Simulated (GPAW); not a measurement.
# STM contrast on 1T-BiSBr monolayer

Aim: Tersoff-Hamann images of 1T-BiSBr monolayer at several biases.

Method: GPAW, PAW setups; layer in a repeated cell with vacuum, relaxation of atoms and in-plane cell, in the first sound run; inputs show where later runs differ, in GPAW 26.7.0.

Most raw output is cut from this account.

## 1. The structure

The cell holds 3 atoms: 1 Br, 1 Bi and 1 S. Cell: a = 4.156 Å, b = 4.156 Å, c = 16.900 Å, α = 90.0°, β = 90.0°, γ = 120.0°. Vacuum lies along c.

## 2. Relaxation

Forces are removed first; all later runs use this geometry.

File run.py:

```python
import json
import numpy as np
from ase import Atoms
from ase.filters import FrechetCellFilter
from ase.optimize import BFGS
from gpaw import GPAW, PW

slab = Atoms(
    ['Br', 'Bi', 'S'],
    positions=[
        [2.07813, 1.19981, 7.00000],
        [0.00000, 0.00000, 8.64422],
        [-0.00000, 2.39961, 9.90007]],
    cell=[[4.15625, 0.0, 0.0], [-2.07812, 3.59942, 0.0], [0.0, 0.0, 16.9001]],
    pbc=[True, True, True])

slab.calc = GPAW(mode=PW(600), xc='PBE', kpts={'size': (9, 9, 1), 'gamma': True},
                 occupations={'name': 'fermi-dirac', 'width': 0.05}, nbands='160%',
                 convergence={'density': 1e-05}, maxiter=200,
                 symmetry={'tolerance': 1e-3}, txt='slab.txt')
result = {}
# The in-plane cell is free; stress needs a cell that repeats along all three vectors
path = []
opt = BFGS(FrechetCellFilter(slab, mask=[1, 1, 0, 0, 0, 1]), maxstep=0.2)
opt.attach(lambda: path.append((slab.get_potential_energy(), slab.positions.tolist(), slab.get_forces().tolist())))
result['relaxed'] = bool(opt.run(fmax=0.02, steps=45))
result['path'] = path
result['cell'] = slab.cell.tolist()
print('in-plane lattice', slab.cell.cellpar().round(4)[[0, 1, 5]])
energy = slab.get_potential_energy()
fermi = slab.calc.get_fermi_level()
v = slab.calc.get_electrostatic_potential().mean((0, 1)) - fermi
n = slab.calc.get_pseudo_density().mean((0, 1))
L = slab.cell[2, 2]
z = np.arange(len(v)) * L / len(v)
low, high = slab.positions[:, 2].min(), slab.positions[:, 2].max()
below, above = np.interp([low - 4.8, high + 4.8], z, v)
slopes = [np.interp(x, z, np.gradient(v, z)) for x in (low - 4.8, high + 4.8)]
eps = np.array([[slab.calc.get_eigenvalues(k, s) for k in range(len(slab.calc.get_ibz_k_points()))]
                for s in range(slab.calc.get_number_of_spins())]) - fermi
top, bottom = eps[eps < 0].max(), eps[eps > 0].min()
dipole = slab.get_dipole_moment()[2]
print(f'energy {energy:.4f} eV, Fermi level {fermi:.4f} eV, dipole {dipole:.5f} e A')
print(f'potential 4.8 A off the faces, from the Fermi level: lower {below:.4f} eV, upper {above:.4f} eV')
print(f'slope of the potential there: lower {slopes[0]:.5f}, upper {slopes[1]:.5f} eV/A')
print(f'nearest levels on the mesh: {top:.4f} and {bottom:.4f} eV')
print('magnetic moment', round(slab.get_magnetic_moment(), 3))
result.update(energy=energy, fermi=fermi, dipole=dipole, below=below, above=above, slopes=slopes, edges=[top, bottom],
              z=z.tolist(), v=v.tolist(), n=n.tolist(), positions=slab.positions.tolist(),
              forces=slab.get_forces(apply_constraint=False).tolist(), moments=slab.get_magnetic_moments().tolist())
json.dump(result, open('result.json', 'w'))
```

The run is started by

```sh
$ OMP_NUM_THREADS=1 OPENBLAS_NUM_THREADS=1 python run.py
```

Wall time 8 min (1 thread of Arm Neoverse V1, shared host); peak memory 0.38 GiB.

Numbers from this step:

| Property | Result |
| --- | --- |
| dipole along the normal | 0.002574 e·Å |
| levels nearest the Fermi level on the mesh | -0.9323, 0.8244 eV from the Fermi level |

Electrostatic potential energy of an electron (without an applied field's), less the Fermi level, planar mean against z:

z (Å), electrostatic potential energy of an electron (without an applied field's), less the Fermi level, planar mean (eV) and a bar from the least value:
```
      0.0        5.7 ##############################
      0.5        5.7 ##############################
      1.0        5.7 ##############################
      1.5        5.7 ##############################
      2.0        5.7 ##############################
      2.5        5.7 ##############################
      3.0        5.7 ##############################
      3.5        5.7 ##############################
      4.0        5.7 ##############################
      4.5        5.7 ##############################
      5.0        5.6 ##############################
      5.5        5.0 #############################
      6.0        2.2 ########################
      6.5       -6.5 ###########
      7.0       -6.9 ##########
      7.5       -0.6 ####################
      8.0       -3.5 ################
      8.5      -13.5 
      9.0      -12.1 ##
      9.5       -5.4 #############
     10.0      -10.1 #####
     10.5       -2.8 #################
     11.0        3.7 ###########################
     11.5        5.3 #############################
     12.0        5.6 ##############################
     12.5        5.7 ##############################
     13.0        5.7 ##############################
     13.5        5.7 ##############################
     14.0        5.7 ##############################
     14.5        5.7 ##############################
     15.0        5.7 ##############################
     15.5        5.7 ##############################
     16.0        5.7 ##############################
     16.5        5.7 ##############################
```

Table of pseudo valence density, planar mean by z:

```tsv
z (Å)	pseudo valence density, planar mean (e/Å³)
3.5	7.0e-5
4.0	3.5e-4
4.5	0.00172
5.0	0.00861
5.5	0.0425
6.0	0.170
6.5	0.276
7.0	0.291
7.5	0.238
8.0	0.263
8.5	0.810
9.0	0.711
9.5	0.361
10.0	0.282
10.5	0.249
11.0	0.101
11.5	0.0233
12.0	0.00485
12.5	0.00102
13.0	2.3e-4
13.5	5.0e-5
```

The relaxation lowered the energy of the cell by 0.254 eV (energies extrapolated to zero smearing; the optimiser's log prints free energies). The largest force left on a free atom is 0.0097 eV/Å.

## 3. Plane waves, PBE

The work function is the vacuum plateau of the electrostatic potential less the Fermi level; a dipole layer lets the two faces have plateaus of their own.

This step: GPAW, PAW setups; slab in vacuum (GPAW 26.7.0).

The cell differs from the one that the last finished run ended in (c 16.900 → 17.356 Å).

File run.py:

```python
import json
import numpy as np
from ase import Atoms
from ase.dft.stm import STM
from gpaw import GPAW, PW

slab = Atoms(
    ['Br', 'Bi', 'S'],
    positions=[
        [2.05180, 1.18461, 7.00000],
        [0.00000, 0.00000, 8.95797],
        [0.00000, 2.36920, 10.35569]],
    cell=[[4.10358, 0.0, 0.0], [-2.05179, 3.55381, 0.0], [0.0, 0.0, 17.3557]],
    pbc=[True, True, False])

slab.calc = GPAW(mode=PW(400), xc='PBE', kpts={'size': (9, 9, 1), 'gamma': True},
                 occupations={'name': 'fermi-dirac', 'width': 0.05}, nbands='160%',
                 convergence={'density': 1e-05}, maxiter=200,
                 poissonsolver={'dipolelayer': 'xy'},
                 symmetry={'tolerance': 1e-3}, txt='slab.txt')
result = {}
energy = slab.get_potential_energy()
fermi = slab.calc.get_fermi_level()
v = slab.calc.get_electrostatic_potential().mean((0, 1)) - fermi
n = slab.calc.get_pseudo_density().mean((0, 1))
L = slab.cell[2, 2]
z = np.arange(len(v)) * L / len(v)
low, high = slab.positions[:, 2].min(), slab.positions[:, 2].max()
below, above = np.interp([low - 4.8, high + 4.8], z, v)
slopes = [np.interp(x, z, np.gradient(v, z)) for x in (low - 4.8, high + 4.8)]
eps = np.array([[slab.calc.get_eigenvalues(k, s) for k in range(len(slab.calc.get_ibz_k_points()))]
                for s in range(slab.calc.get_number_of_spins())]) - fermi
top, bottom = eps[eps < 0].max(), eps[eps > 0].min()
dipole = slab.get_dipole_moment()[2]
print(f'energy {energy:.4f} eV, Fermi level {fermi:.4f} eV, dipole {dipole:.5f} e A')
print(f'potential 4.8 A off the faces, from the Fermi level: lower {below:.4f} eV, upper {above:.4f} eV')
print(f'slope of the potential there: lower {slopes[0]:.5f}, upper {slopes[1]:.5f} eV/A')
print(f'nearest levels on the mesh: {top:.4f} and {bottom:.4f} eV')
print('magnetic moment', round(slab.get_magnetic_moment(), 3))
result.update(energy=energy, fermi=fermi, dipole=dipole, below=below, above=above, slopes=slopes, edges=[top, bottom],
              z=z.tolist(), v=v.tolist(), n=n.tolist(), positions=slab.positions.tolist(),
              forces=slab.get_forces(apply_constraint=False).tolist(), moments=slab.get_magnetic_moments().tolist())

# Images need the states of the whole zone, up to time reversal
slab.calc = slab.calc.fixed_density(symmetry={'point_group': False}, txt='states.txt', nbands='220%',
                                    convergence={'bands': 'CBM+0.8'})
stm = STM(slab)
result['stm'] = []
for bias in [-0.5, 0.5]:
    height = high + 4.0
    current = stm.get_averaged_current(bias, height)
    x, y, h = stm.scan(bias, current)
    i, f = divmod(height / L * stm.ldos.shape[2], 1)
    I = abs((1 - f) * stm.ldos[:, :, int(i)] + f * stm.ldos[:, :, int(i) + 1])
    print(f'bias {bias} V: mean current at 4.0 A {current:.4e}, corrugation {np.ptp(h):.4f} A')
    result['stm'].append(dict(bias=bias, current=current, h=(h - high).tolist(), I=I.tolist()))
json.dump(result, open('result.json', 'w'))
```

Elapsed: 84 s, on 1 thread; peak memory 0.38 GiB.

This step gave:

* dipole along the normal: 0.001596 e·Å
* levels nearest the Fermi level on the mesh: -0.9316, 0.8272 eV from the Fermi level
* upper work function: 5.683 eV
* lower work function: 5.704 eV
* upper ionisation energy: 6.614 eV

Table of electrostatic potential energy of an electron (without an applied field's), less the Fermi level, planar mean by z:

```tsv
z (Å)	electrostatic potential energy of an electron (without an applied field's), less the Fermi level, planar mean (eV)
0.0	5.69
0.5	5.70
1.0	5.70
1.5	5.70
2.0	5.70
2.5	5.70
3.0	5.70
3.5	5.70
4.0	5.70
4.5	5.69
5.0	5.64
5.5	5.38
6.0	4.12
6.5	-1.41
7.0	-9.11
7.5	-2.96
8.0	-0.884
8.5	-8.20
9.0	-15.3
9.5	-7.72
10.0	-6.87
10.5	-8.64
11.0	1.35
11.5	4.73
12.0	5.48
12.5	5.64
13.0	5.67
13.5	5.68
14.0	5.68
14.5	5.68
15.0	5.68
15.5	5.68
16.0	5.68
16.5	5.68
17.0	5.68
```

Pseudo valence density, planar mean against z:

z (Å), pseudo valence density, planar mean (e/Å³) and a bar from the least value:
```
     0.00       0.00 
     0.64       0.00 
     1.29       0.00 
     1.71       0.00 
     2.36       0.00 
     3.00       0.00 
     3.64       0.00 
     4.07       0.00 
     4.71       0.00 
     5.36       0.01 
     6.00       0.09 ###
     6.43       0.23 ########
     7.07       0.27 #########
     7.71       0.24 ########
     8.36       0.30 ##########
     8.78       0.87 ##############################
     9.43       0.49 #################
    10.07       0.33 ############
    10.71       0.26 #########
    11.14       0.13 #####
    11.78       0.02 #
    12.43       0.00 
    13.07       0.00 
    13.50       0.00 
    14.14       0.00 
    14.78       0.00 
    15.43       0.00 
    15.86       0.00 
    16.50       0.00 
    17.14       0.00
```

The layer is gapped, so the Fermi level lies somewhere inside the gap, set by smearing and numerics, and these work functions are no property of the material; the band edges below the vacuum level are. The potential is flat to 5.6e-5 eV/Å where it is read, so the vacuum is wide enough. At -0.5 and 0.5 V the search found no usable constant-current contour near the set height, since the window lies inside the gap and carries no current, so the printed corrugation is no image; it is left out.

## 4. A changed run

One more run, with changed settings.

run.py: that of step 3 with these lines changed.

```diff
@@ -3,3 +3,2 @@
 from ase import Atoms
-from ase.dft.stm import STM
 from gpaw import GPAW, PW
@@ -16,4 +15,4 @@
 slab.calc = GPAW(mode=PW(400), xc='PBE', kpts={'size': (9, 9, 1), 'gamma': True},
-                 occupations={'name': 'fermi-dirac', 'width': 0.05}, nbands='160%',
-                 convergence={'density': 1e-05}, maxiter=200,
+                 occupations={'name': 'fermi-dirac', 'width': 2.0}, nbands='160%',
+                 convergence={'density': 1e-05}, maxiter=75,
                  poissonsolver={'dipolelayer': 'xy'},
@@ -42,16 +41,2 @@
               forces=slab.get_forces(apply_constraint=False).tolist(), moments=slab.get_magnetic_moments().tolist())
-
-# Images need the states of the whole zone, up to time reversal
-slab.calc = slab.calc.fixed_density(symmetry={'point_group': False}, txt='states.txt', nbands='220%',
-                                    convergence={'bands': 'CBM+0.8'})
-stm = STM(slab)
-result['stm'] = []
-for bias in [-0.5, 0.5]:
-    height = high + 4.0
-    current = stm.get_averaged_current(bias, height)
-    x, y, h = stm.scan(bias, current)
-    i, f = divmod(height / L * stm.ldos.shape[2], 1)
-    I = abs((1 - f) * stm.ldos[:, :, int(i)] + f * stm.ldos[:, :, int(i) + 1])
-    print(f'bias {bias} V: mean current at 4.0 A {current:.4e}, corrugation {np.ptp(h):.4f} A')
-    result['stm'].append(dict(bias=bias, current=current, h=(h - high).tolist(), I=I.tolist()))
 json.dump(result, open('result.json', 'w'))
```

Run time: 39 s. Hardware: 1 thread; peak memory 0.21 GiB.

The run finished. A setting was moved off its sound value on purpose, so it serves as a test and not as the result.

The fault put into the input: a smearing of electronvolts (width = 2.0).

Side by side:

```tsv
quantity	this run	sound run	difference
dipole along the normal (e·Å)	-0.0079011	0.0015959	-0.00950
```

## 5. What came out

```
work function, upper and lower face (Fermi level placed in the gap by the smearing) : 5.683 and 5.704 eV
ionisation energy from the upper face (highest filled level on the mesh)            : 6.61 eV
electron affinity from the upper face (lowest empty Kohn-Sham level on the mesh)    : 4.86 eV
dipole along the normal                                                             : 0.00160 e Å
```

In words: With plane waves and PBE the ionisation energy from the upper face is 6.61 eV and the Kohn-Sham electron affinity 4.86 eV. The levels nearest the Fermi level on the mesh lie 1.76 eV apart, so the slab is gapped there: the smearing puts the Fermi level inside the gap, and from either face the ionisation energy is the work function plus 0.93 eV. Both are Kohn-Sham levels on the mesh, and semilocal gaps are too small, so the affinity tends to come out too large and the ionisation energy too small. With elements this heavy, spin-orbit coupling can move band edges by tenths of an eV. The small printed dipole stands for a step of -20 meV from the lower to the upper face, and the probes find -21 meV; values this small are near the numerical noise of both. The layer's cell and atoms come from the relaxation; spin-orbit coupling and temperature are left out.

[Logs are printed without paths, hosts, clocks, repeated set-up lines and the standing remarks that a program may print on its own settings, such as how far it seeks lower states.]

[Hosts, paths, dates, database ids (printed as entryN), source tags and the programs' standing remarks are cut or masked in the printed files.]
